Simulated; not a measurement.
Entries from a set of simulations; values are calculated unless marked as measured.

## (9,9) carbon nanotube bundle (108 atoms): support functions against a reference

The cell holds 108 atoms: 108 C. Cell: a = 15.506 Å, b = 15.506 Å, c = 7.380 Å, α = 90.0°, β = 90.0°, γ = 120.0°. It derives from C (graphene). graphene sheet (a = 2.46 A) rolled into an (9,9) tube of diameter 12.21 A, 3 periods, hexagonal bundle with 3.3 A between walls; not relaxed, displaced by a Gaussian of 0.02 A. The structure's axis is c.

| Item | Value |
| --- | --- |
| method | Kohn-Sham DFT, PBE+D3(BJ), PAW (set soft_2), plane waves (and 3 further levels or steps) |
| program | unnamed code |
| settings of one run | cutoff 420 eV, 1×1×2 k-mesh, Gaussian occupations, smearing width 0.05 eV, threads 8, repeats 1×1×1 |
| cost | 12 runs, 20 min in all on 8 threads of Arm Neoverse V1, shared host (the runs of this entry) |
| notes | The program’s warnings: xc potential rough in thin density. The geometry was built by rule, was displaced at random and isn’t relaxed at this level: its force components are 1.1 eV/Å r.m.s. |
| free energy per atom | -250.9690 eV/atom |
| density | 1.402 g/cm³ |
| pressure | 2.495 GPa |
| r.m.s. force component | 1.09 eV/Å |
| wall time of the 11 DFT runs | 20 min |

Against plane waves at 750 eV, the forces differ by 0.34 meV/Å (0.032 %) with support functions medium, and by 0.094 meV/Å in the closest run (support functions high). At 108 atoms the fastest of the runs at a preset level, support functions low, takes 1.5 times the time of plane waves, in 11 SCF cycles against 10.

[Hosts, paths, dates, database ids (printed as entryN), source tags and the programs' standing remarks are cut or masked in the printed files.]
